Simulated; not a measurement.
Some values are withheld and marked by numbers in brackets.

```cif
data_te2mo
_symmetry_space_group_name_H-M 'P 1'
_symmetry_Int_Tables_number 1
_cell_length_a 3.5004
_cell_length_b 3.5004
_cell_length_c 51.2854
_cell_angle_alpha 90.000
_cell_angle_beta 90.000
_cell_angle_gamma 120.000
_cell_volume 544.20
loop_
_atom_site_label
_atom_site_type_symbol
_atom_site_fract_x
_atom_site_fract_y
_atom_site_fract_z
_atom_site_occupancy
Te1 Te 0.33333 0.66667 0.39777 1
Mo2 Mo 0.00000 0.00000 0.43319 1
Te3 Te 0.33333 0.66667 0.46864 1
Te4 Te 0.00000 0.00000 0.53136 1
Mo5 Mo 0.33333 0.66667 0.56681 1
Te6 Te 0.00000 0.00000 0.60223 1
_calc_subject 'The 2H-MoTe2 bilayer (2H stacking) between two gates'
_calc_method 'plane-wave DFT, PBE-D3(BJ), built-in PAW (set soft_1); PAW set soft_1 (and 2 further levels or steps)'
_calc_program 'unnamed code'
_calc_settings_of_one_run 'cutoff 420 eV, 48×48×1 k-mesh, Fermi-Dirac occupations, smearing width 0.02585 eV, 2 layers, stack 2H-MoTe2 bilayer (2H stacking), gates two, alike, added electrons 0, PAW set soft 1, distance from the layer to a gate 5 Å'
_calc_cost '12 runs, 62 min in all on 4 threads of Arm Neoverse V1, shared host (the runs of this entry)'
_calc_notes 'The program’s warnings: xc potential rough in thin density. Spin-orbit coupling is left out, which matters for the bands of elements this heavy.'
_calc_gap_with_uncharged_gates '0.830 eV'
_calc_gate_voltage_at_10x1e13_holes_per_cm2 '[1]'
_calc_gate_voltage_at_10x1e13_electrons_per_cm2 '+3.73 V'
_calc_total_capacitance_near_8x1e13_holes_per_cm2 '4.53 µF/cm²'
```

Q: Give the missing entries.

[1] gate voltage at 10×10¹³ holes per cm² (2H-MoTe2 bilayer, 2H (AA')): -3.93 V. Putting 10×10¹³ holes per cm² on the layer takes -3.93 V on the gates; how far the Fermi level moves against the bands is taken for single layers without spin and with an even electron count alone.

[Logs are printed without paths, hosts, clocks, repeated set-up lines and the standing remarks that a program may print on its own settings, such as how far it seeks lower states.]

[Hosts, paths, dates, database ids (printed as entryN), source tags and the programs' standing remarks are cut or masked in the printed files.]

[Maps of the electrostatic potential energy from the program leave out the sawtooth potential of an applied field or a dipole correction, so their vacuum need not be flat; planar profiles and work functions include it.]
